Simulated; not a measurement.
## Ta2CF2 monolayer: phonon inputs changed

Which inputs matter for the phonons of Ta2CF2 monolayer, and which break the run?

Calculated with an electronic-structure code; DFT PBE, scalar-relativistic, plane waves, PAW; PAW set soft_1.

## 1. The starting structure

The cell holds 5 atoms: 1 C, 2 Ta and 2 F. Cell: a = 3.206 Å, b = 3.206 Å, c = 33.200 Å, α = 90.0°, β = 90.0°, γ = 120.0°. Vacuum lies along c.

## 2. Linear response at the zone centre

The cell comes from relaxations at this level that are not shown. The zone centre comes first: it holds the modes that light can see, as far as symmetry allows. No field response is asked, since the mesh shows no gap.

File input.yaml:

```yaml
crystal:
  lattice:
    - [3.2057835833, 0.0, 0.0]
    - [-1.6028917917, 2.7762900222, 0.0]
    - [0.0, 0.0, 33.2]
  atoms:
    - { symbol: C, position: [0.0, 0.0, 0.3012048193] }
    - { symbol: Ta, position: [0.3333333333, 0.6666666667, 0.3339935188] }
    - { symbol: Ta, position: [0.6666666667, 0.3333333333, 0.2684161197] }
    - { symbol: F, position: [0.6666666667, 0.3333333333, 0.3761822113] }
    - { symbol: F, position: [0.3333333333, 0.6666666667, 0.2262274272] }
  periodic: [true, true, false]
kpoints:
  mp_grid: { grid: [12, 12, 1] }
hamiltonian:
  xc: pbe
  pseudopotentials: { kind: paw, paw: { folder: soft_1 } }
scf:
  occupations: { method: methfessel_paxton, width: 0.2 }
output:
  eigenvalues: true
phonons:
  method: dfpt
```

Run with:

```sh
$ dft run input.yaml --threads 4 --pin off --max-ram 16384MiB --backend cpu --events-out ev --progress --plain --runs-dir out
```

Numbers of over 12 decimals in the logs are rounded to 6 here.

Log:

```text
Warning: crystal.symmetry: narrowed to the stabiliser of the run's FFT grids — unitary ops 12 → 6. A phonons.method: dfpt run fills in the rows of the dynamical matrix that it does not solve by its symmetry operations, which is exact only for operations that map its FFT grids onto themselves: filled in by any other, the frequencies could depend on the order in which like atoms are typed, or, by more than the grids' own error, on where the crystal sits among the grids' points. Excluded: 6 operations. The run can therefore solve more perturbations, solve them on more k-points, or both, and cost more. [rest of the remark cut]
Engine: dft, aarch64-unknown-linux-gnu
Pseudopotentials: kind: paw
Pseudopotential: C, paw, valence charge 4, recommended cutoff 420 eV (normal), soft_1/C.paw
Pseudopotential: Ta, paw, valence charge 13, recommended cutoff 420 eV (normal), soft_1/Ta.paw
Pseudopotential: F, paw, valence charge 7, recommended cutoff 420 eV (normal), soft_1/F.paw
Functional definition: PBE
  parameter kappa = 0.804
  parameter beta = 0.066725
  exchange = pbe_x(kappa = kappa, mu = beta*pi^2/3)
  correlation = pbe_c(beta = beta)
Crystal: 5 atoms, lattice volume = 295.486 Å³
Basis set: ecut = 420 eV, 5847 PW (Γ), exchange–correlation on 48×48×450 points (8 copies of the dense FFT grid, shifted against one another)
Bands: 27, of which v1, the nominal top of the filled ones, is band 22 counted from 1 (21 counted from 0)
Symmetry: 12 space group operations
k-points: 43 of 144 (irreducible under 2 space group operations, time reversal used)
Non-local potential: C, projectors of the file, l = 0: 2, l = 1: 2, l = 2: 1
Non-local potential: Ta, projectors of the file, l = 0: 3, l = 1: 2, l = 2: 2, l = 3: 1
Non-local potential: F, projectors of the file, l = 0: 2, l = 1: 2, l = 2: 1
PAW form: soft (Blöchl's): semilocal exchange-correlation on the pseudo side does not see the compensation charge
PAW one-centre angular grid: C, 110 points (default); XC on 64 Gauss nodes
PAW one-centre angular grid: Ta, 590 points (default); XC on 64 Gauss nodes
PAW one-centre angular grid: F, 110 points (default); XC on 64 Gauss nodes
Initial density: superposition of atomic densities (neutral atoms: chi_scale 0, normalization atom)
Initial wavefunctions: pseudopotential atomic-orbital guess
Functional: x = pbe(κ = 0.804, μ = 0.219515), c = pbe(β = 0.066725)
SCF iter   1: F=—  HF=-21741.039159 eV  |F-HF|=—  |Δ(HF+E_count)|=         —  Δρ=5.78e-2  dr2=1.71e1  ethr=3.10e-3  ⟨swp⟩=10.7  Hψ=8018  notcnv=0
preconditioner: auto → LDOS  [insulator: Δε(μ)=0.273 eV  Ē_g=9.575 eV  σ=0.200 eV  W_gap=0.72  n_scr=20 (ndim 8)  ℏωp=10.6 eV  f_vac=0.767  D(μ)=1.28/eV (n_scr^D=8)  ε∞_Penn≈2.2  β→1.0]
SCF iter   2: F=—  HF=-21739.384480 eV  |F-HF|=—  |Δ(HF+E_count)|=    1.65e0  S|Δr|=    0.00e0  Δρ=5.88e-2  dr2=1.13e1  ethr=3.10e-3  ⟨swp⟩=6.1  Hψ=4653  notcnv=0  defer=18
SCF iter   3: F=—  HF=-21736.474941 eV  |F-HF|=—  |Δ(HF+E_count)|=    2.91e0  S|Δr|=    0.00e0  Δρ=7.92e-3  dr2=1.49e-1  ethr=3.10e-3  ⟨swp⟩=4.3  Hψ=3765  notcnv=0  defer=18
SCF iter   4: F=—  HF=-21736.436982 eV  |F-HF|=—  |Δ(HF+E_count)|=   3.80e-2  S|Δr|=    0.00e0  Δρ=2.24e-3  dr2=1.96e-2  ethr=3.39e-4  ⟨swp⟩=3.1  Hψ=2816  notcnv=0  defer=18
SCF iter   5: F=—  HF=-21736.436454 eV  |F-HF|=—  |Δ(HF+E_count)|=   5.29e-4  S|Δr|=    0.00e0  Δρ=4.74e-4  dr2=9.98e-4  ethr=4.45e-5  ⟨swp⟩=3.0  Hψ=2404  notcnv=0  defer=18
SCF iter   6: F=—  HF=-21736.436413 eV  |F-HF|=—  |Δ(HF+E_count)|=   4.08e-5  S|Δr|=    0.00e0  Δρ=1.77e-4  dr2=4.53e-5  ethr=2.27e-6  ⟨swp⟩=3.7  Hψ=2620  notcnv=0  defer=18
SCF iter   7: F=—  HF=-21736.436472 eV  |F-HF|=—  |Δ(HF+E_count)|=   5.93e-5  S|Δr|=    0.00e0  Δρ=3.89e-5  dr2=4.00e-6  ethr=1.03e-7  ⟨swp⟩=3.7  Hψ=2798  notcnv=0  defer=18
SCF iter   8: F=—  HF=-21736.436297 eV  |F-HF|=—  |Δ(HF+E_count)|=   1.76e-4  S|Δr|=    0.00e0  Δρ=7.16e-6  dr2=2.13e-7  ethr=9.10e-9  ⟨swp⟩=3.9  Hψ=2743  notcnv=0  defer=18
SCF iter   9: F=—  HF=-21736.436297 eV  |F-HF|=—  |Δ(HF+E_count)|=   3.75e-7  S|Δr|=    0.00e0  Δρ=1.39e-6  dr2=5.50e-9  ethr=4.83e-10  ⟨swp⟩=3.3  Hψ=2556  notcnv=0  defer=18
SCF iter  10: F=—  HF=-21736.436297 eV  |F-HF|=—  |Δ(HF+E_count)|=   3.55e-8  S|Δr|=    0.00e0  Δρ=3.31e-7  dr2=3.11e-10  ethr=1.25e-11  ⟨swp⟩=3.9  Hψ=2895  notcnv=0  defer=18
SCF iter  11: F=—  HF=-21736.436297 eV  |F-HF|=—  |Δ(HF+E_count)|=   1.22e-9  S|Δr|=    0.00e0  Δρ=8.76e-8  dr2=1.29e-11  ethr=1.00e-12  ⟨swp⟩=3.7  Hψ=2602  notcnv=0  defer=18
SCF iter  12: F=-21736.436297 eV  HF=-21736.436297 eV  |F-HF|=6.55e-11  |Δ(HF+E_count)|=  7.82e-10  S|Δr|=    0.00e0  Δρ=2.22e-8  dr2=9.85e-13  ethr=1.00e-12  ⟨swp⟩=19.0  Hψ=11270  notcnv=0
SCF 1 converged in 12 iterations: F = -21736.436297 eV  dr2 = 9.85e-13
  greatest PAW one-centre occupation: 0.999 electrons in one spin orbital (limit 2), on the Ta atom at site 2 (counted from 0), in its partial waves of l = 0
DFPT response loops at Γ: preconditioner auto → none (partly filled bands, converged f_vac=0.776); β = 0.50; Broyden in place of MSR1
SCF converged after 12 iterations
Stability not checked: this state was not tested for a lower state beside it, because cold or Methfessel-Paxton smearing, or corrected tetrahedra, fill the levels in a way that the test cannot read (fill_not_monotonic; see scf.lower_state_search)
Free energy (F): -21736.436297 eV
Harris-Foulkes:  -21736.436297 eV  (|F-HF|=6.55e-11)
Internal energy: -21736.435320 eV  (E = F + TS)
E sigma→0 (E₀):  -21736.436053 eV
Entropy (-TS):   -0.000978 eV (-0.196 meV/atom)
Fermi energy:    -3.802691 eV
--- Per-component energies (eV) ---
  E_band       = -1139.734105
  E_kinetic    = 1272.083102
  E_local      = -127305.953975  (includes V_loc(G=0)·N_el)
  E_nonlocal   = 175.601910
  E_hartree    = 62900.850858
  E_xc         = -844.734456
  E_vxc        = -724.436169  (∫ρ·V_xc dr)
  E_paw        = -17118.797122  (= ΣΔE_a)
  E_vpaw       = -358.732303  (= ΣTr[D̂ρ^β])
  E_aug_tail   = 0.001605  (compensation charges beyond the density's cutoff)
  E_ewald      = 59184.512757
  E_smearing   = -0.000978  (= −TS)
  E_closure    = 0.000000  (closes the sum)
  Σ components = -21736.436297   (vs F -21736.436297, Δ=0.00e0)
--- Band table (eV; the first three rows and the last of 43) ---
  k-point 0: bands = [... 18 lower, -8.9745, -8.9745, -5.5773, -5.5773, -4.3416, -3.2711, -2.4820, -2.4820, ... 1 higher]
  k-point 1: bands = [... 18 lower, -9.1847, -9.0063, -5.8088, -5.4190, -4.3077, -2.9588, -2.7084, -2.5271, ... 1 higher]
  k-point 2: bands = [... 18 lower, -9.4903, -9.0568, -6.3080, -4.9704, -4.2447, -3.0777, -2.5608, -2.3806, ... 1 higher]
  k-point 42: bands = [... 18 lower, -9.7141, -8.9469, -5.7314, -5.4553, -2.5155, -2.2615, -1.8119, -0.9275, ... 1 higher]
--- Phonons (Γ-DFPT): 10 representative perturbations + reference, on 43 of 144 k-points (Σ response iterations 52) ---
  ASR residual: 4.414e-5 → 0.000e0 eV/Å²; symmetrization residual: 2.925e-5 eV/Å²
  The last average, over the group as it would stand without the narrowing to the FFT grids, took up to 5.314e-6 eV/Å² of the zone centre's force constants
  ASR residual per site (eV/Å²): 4.41e-5 1.34e-5 1.56e-5 1.91e-5 1.51e-5
  Γ frequencies (cm⁻¹): 0.00 0.00 0.00 145.42 145.42 171.85 171.85 189.56 189.56 205.40 382.38 410.69 563.99 762.29 762.29
  non-analytic LO–TO correction: not included (Born effective charges unavailable; polar crystals: no LO–TO splitting at Γ)
```

Wall time 2.4 min (4 threads of Arm Neoverse V1, shared host); peak memory 1.5 GiB; 9.4 min of CPU time.

Reading the cycles: dr2 is the Hartree energy of the density residual (eV), the measure of convergence; HF is the Harris–Foulkes estimate of the energy, which meets the free energy F at convergence.

Numbers from this step:

```
gap on the k-mesh                                       : 0 eV
sum-rule residual before enforcement                    : 4.41e-5 eV/Å²
point group                                             : -3m
area per atom                                           : 1.78 Å²
highest optical mode at the zone centre (no LO-TO term) : 762.3 cm⁻¹
lowest optical zone-centre mode                         : 145.4 cm⁻¹
```

Patterns of degenerate modes are one choice out of their space. Modes at Γ, with each element's share of the kinetic energy:

| mode | frequency (cm⁻¹) | symmetry | C % | Ta % | F % |
| --- | --- | --- | --- | --- | --- |
| 1 | 0.0 | acoustic | 3 | 88 | 9 |
| 2 | 0.0 | acoustic | 3 | 88 | 9 |
| 3 | 0.0 | acoustic | 3 | 88 | 9 |
| 4 | 145.4 | Eg | 0 | 93 | 7 |
| 5 | 145.4 | Eg | 0 | 93 | 7 |
| 6 | 171.8 | Eu | 0 | 9 | 91 |
| 7 | 171.8 | Eu | 0 | 9 | 91 |
| 8 | 189.6 | Eg | 0 | 7 | 93 |
| 9 | 189.6 | Eg | 0 | 7 | 93 |
| 10 | 205.4 | A1g | 0 | 80 | 20 |
| 11 | 382.4 | A2u | 0 | 10 | 90 |
| 12 | 410.7 | A1g | 0 | 20 | 80 |
| 13 | 564.0 | A2u | 97 | 2 | 1 |
| 14 | 762.3 | Eu | 97 | 3 | 0 |
| 15 | 762.3 | Eu | 97 | 3 | 0 |

Displacements in mode 4 (145.4 cm⁻¹), the largest set to 1:
```
C1   0.00  0.00  0.00
Ta2 -0.88 -1.00  0.00
Ta3  0.88  1.00  0.00
F4  -0.73 -0.83  0.00
F5   0.73  0.83  0.00
```

Displacements in mode 8 (189.6 cm⁻¹), the largest set to 1:
```
C1   0.00  0.00  0.00
Ta2  0.01 -0.09  0.00
Ta3 -0.01  0.09  0.00
F4  -0.11  1.00  0.00
F5   0.11 -1.00  0.00
```

Before it was imposed, the acoustic sum rule was missed by 4.4e-5 eV/Å². Small misses are needed for a sound result but don't prove that mesh and cutoff are converged. The lowest optical mode is real, 145 cm⁻¹.

## 3. Response at finite wavevector

Stability and thermal properties need the whole zone. Linear response on a 6×6×1 q mesh gives force constants as far as a supercell of that size would.

Changes to input.yaml since step 2:

```diff
@@ -23 +23,10 @@
   method: dfpt
+  qmesh: [6, 6, 1]
+  temperatures: { t_max: 1000, t_step: 50 }
+  qpath:
+    path:
+      - [0.0, 0.0, 0.0]
+      - [0.5, 0.0, 0.0]
+      - [0.33333333, 0.33333333, 0.0]
+      - [0.0, 0.0, 0.0]
+    npoints: 10
```

Log:

```text
[...]
Crystal: 5 atoms, lattice volume = 295.486 Å³
Basis set: ecut = 420 eV, 5847 PW (Γ), exchange–correlation on 48×48×450 points (8 copies of the dense FFT grid, shifted against one another)
Bands: 27, of which v1, the nominal top of the filled ones, is band 22 counted from 1 (21 counted from 0)
Symmetry: 12 space group operations
k-points: 19 of 144 (irreducible under 6 space group operations, time reversal used)
[...]
SCF iter   1: F=—  HF=-21741.040295 eV  |F-HF|=—  |Δ(HF+E_count)|=         —  Δρ=5.78e-2  dr2=1.71e1  ethr=3.10e-3  ⟨swp⟩=10.9  Hψ=3584  notcnv=0
[...]
SCF iter  12: F=-21736.436297 eV  HF=-21736.436297 eV  |F-HF|=9.82e-11  |Δ(HF+E_count)|=  2.69e-10  S|Δr|=    0.00e0  Δρ=2.33e-8  dr2=1.09e-12  ethr=1.00e-12  ⟨swp⟩=18.5  Hψ=4995  notcnv=0
SCF 1 converged in 12 iterations: F = -21736.436297 eV  dr2 = 1.09e-12
[...]
phonons: the bands overlap, so this run is a metal and interpolates without the dipole-dipole term. If the crystal is really an insulator or semiconductor, its LO-TO splitting is missing
NSCF: frozen V_eff on 19 k-points
WARN: eigensolver did not converge (k=0): 1 band(s) unlocked after 2 eigensolves, warm-restarted (20 sweeps on the last) at ethr=1.62e-12 eV (storage-precision floor; scheduled 1.00e-12 eV) (lowest unlocked band 26, counted from 0; max residual 4.10e-5 eV among the unlocked bands, 4.10e-5 eV over every band; other slots of this pass that fall short are told together in one closing line; warning suppressed until the next SCF loop or pass starts)
WARN: eigensolver did not converge in 5 slots of this pass, the one above among them; of largest residual over every band (k=4): 1 band(s) unlocked (lowest unlocked band 26, counted from 0; max residual 3.12e-4 eV among the unlocked bands, 3.12e-4 eV over every band); of lowest unlocked band (k=0): band 26
[...]
DFPT response loops at q = (0, 0, 0) (fractional): preconditioner auto → none (partly filled bands, converged f_vac=0.776); β = 0.50; Broyden in place of MSR1
[...]
SCF converged after 12 iterations
[...]
Free energy (F): -21736.436297 eV
[...]
Internal energy: -21736.435320 eV  (E = F + TS)
E sigma→0 (E₀):  -21736.436053 eV
Entropy (-TS):   -0.000978 eV (-0.196 meV/atom)
Fermi energy:    -3.802691 eV
[...]
--- Band table (eV; the first three rows and the last of 19) ---
  k-point 0: bands = [... 18 lower, -8.9745, -8.9745, -5.5773, -5.5773, -4.3416, -3.2711, -2.4820, -2.4820, ... 1 higher]
  k-point 1: bands = [... 18 lower, -9.1847, -9.0063, -5.8088, -5.4190, -4.3077, -2.9588, -2.7084, -2.5271, ... 1 higher]
  k-point 2: bands = [... 18 lower, -9.4903, -9.0568, -6.3080, -4.9704, -4.2447, -3.0777, -2.5608, -2.3806, ... 1 higher]
  k-point 18: bands = [... 18 lower, -9.9380, -8.8431, -4.9906, -4.5067, -4.5067, -1.7728, -1.7282, -1.7282, ... 1 higher]
--- Phonons (Γ-DFPT): 10 representative perturbations + reference (Σ response iterations 52) ---
  ASR residual: 5.391e-5 → 0.000e0 eV/Å²; symmetrization residual: 6.746e-6 eV/Å²
[...]
ASR residual per site (eV/Å²): 5.39e-5 1.39e-5 9.22e-6 1.87e-5 1.78e-5
[...]
--- Phonons (arbitrary-q DFPT): 7 irreducible q on the 6×6×1 mesh ---
  q = [0.0000, 0.0000, 0.0000] (star 1, of the zone-centre solve; hermiticity 4.55e-7, symmetrization 3.38e-11, taken by the last average 1.60e-7): -0.00 0.00 0.00 145.42 145.42 171.85 171.85 189.56 189.56 205.40 382.38 410.69 563.99 762.29 762.29
  q = [0.0000, 0.1667, 0.0000] (star 6, 15 solved perturbations on 78 of 144 k-point pairs; hermiticity 4.83e-7, symmetrization 1.03e-10, taken by the last average 3.96e-7): 29.65 46.31 75.20 136.65 138.84 176.09 183.94 188.42 191.06 201.25 360.13 369.50 571.43 760.35 760.39
[...]
q = [0.1667, 0.1667, 0.0000] (star 6, 10 solved perturbations in 1110 linear systems a pass and spin channel, the states on 144 of 144 k-point pairs; hermiticity 6.87e-7, symmetrization 1.96e-10, taken by the last average 2.78e-7): 36.04 68.97 96.17 116.95 142.04 176.24 178.67 187.70 193.60 207.71 337.04 344.24 584.86 746.92 762.09
[...]
sum rule: each row above includes the acoustic sum rule's correction from the zone centre's row sums; it moved no ω² by more than (1.10 cm⁻¹)²
  mesh force constants: q→R imaginary residual 2.89e-18; ASR residual 5.391e-5 → 0.000e0 eV/Å²; symmetrization residual 1.776e-14 eV/Å²
  interpolated dispersion: 31 rows × 15 modes
  density of states and harmonic sums: on the 24×24×1 q-mesh, interpolated from the force constants of a 6×6×1 supercell (no non-analytic term)
  largest difference from the sums on the solved wave vectors: F 2.56e-2 eV, S 3.27e-5 and C_V 7.24e-6 eV/K
  zero-point energy: 0.258459 eV/cell   skipped modes (ω ≤ 0): 36, of them read as no rigid motion or as one in doubt: 33 (5.781e-1 modes/cell left out, lowest -63.11 cm⁻¹)   left out of the sums: 3.89e-2 of the cell's modes: C_V's classical limit lies that fraction below 3 k_B per atom; for a crystal, a wire or a layer, F and S can be off by more, and a phonons.interpolated_qmesh denser along its periods is the remedy for the sampling
```

Run time: 34 min. Hardware: 4 threads; peak memory 2.9 GiB; 2.2 h of CPU time.

This step gave:

* sum-rule residual before enforcement: 5.39e-5 eV/Å²
* lowest frequency on the path: -63.11 cm⁻¹
* highest frequency on the path or at a solved wavevector: 762.6 cm⁻¹
* lowest mode on the q mesh (acoustic modes at Γ apart): -63.11 cm⁻¹

Frequencies (cm⁻¹) solved at each irreducible wavevector; negative means imaginary. Frequencies by wavevector, by row:

| q in reciprocal lattice units | star | mode 1 | mode 2 | mode 3 | mode 4 | mode 13 | mode 14 | mode 15 |
| --- | --- | --- | --- | --- | --- | --- | --- | --- |
| 0 0 0 | 1 | 0 | 0 | 0 | 145.4 | 564 | 762.3 | 762.3 |
| 0 0.1667 0 | 6 | 29.6 | 46.3 | 75.2 | 136.7 | 571.4 | 760.4 | 760.4 |
| 0 0.3333 0 | 6 | 17.6 | 59.5 | 101.7 | 120.3 | 590.9 | 741.4 | 758.2 |
| 0 -0.5 0 | 3 | -63.1 | 72.2 | 129.6 | 136.7 | 601.7 | 740.2 | 753.4 |
| 0.1667 0.1667 0 | 6 | 36 | 69 | 96.2 | 117 | 584.9 | 746.9 | 762.1 |
| 0.1667 0.3333 0 | 12 | -48.1 | 77.3 | 122.8 | 133 | 599 | 741.9 | 757.2 |
| 0.3333 0.3333 0 | 2 | 49.3 | 96.9 | 96.9 | 148.5 | 605.4 | 756.8 | 756.8 |

Symmetry leaves 7 wavevectors to solve. The lowest mode among them, the acoustic zeros apart, lies at q = (0, -0.5, 0) and is imaginary, 63.1i cm⁻¹, so the energy falls along it.

## 4. Test: Anderson mixing at beta 1.5

The change under test: Anderson mixing at beta 1.5. Strong mixing can keep the SCF from settling. Against the base run the input also has no q mesh and a cap on SCF iterations.

This step: DFT PBE, scalar-relativistic, plane waves, PAW.

input.yaml, the sections that differ from step 3:

```yaml
scf:
  occupations: { method: methfessel_paxton, width: 0.2 }
  max_iter: 70
  mixing: { algorithm: anderson, beta: 1.5, ndim: 1, preconditioner: none }
phonons:
  method: dfpt
# crystal, kpoints, hamiltonian, output: as in step 3
```

Log:

```text
Error: invalid value for `scf.mixing.beta`: must be finite and in (0, 1]; got 1.5
```

Run time: 0.03 s. Hardware: 4 threads; peak memory 0.033 GiB.

The input was rejected at the start.

The program's message: “Error: invalid value for `scf.mixing.beta`: must be finite and in (0, 1]; got 1.5”

The fault put into the input: mixing far too strong.

(Continued in part 2 of 2.)

[Logs are printed without paths, hosts, clocks, repeated set-up lines and the standing remarks that a program may print on its own settings, such as how far it seeks lower states.]

[Hosts, paths, dates, database ids (printed as entryN), source tags and the programs' standing remarks are cut or masked in the printed files.]
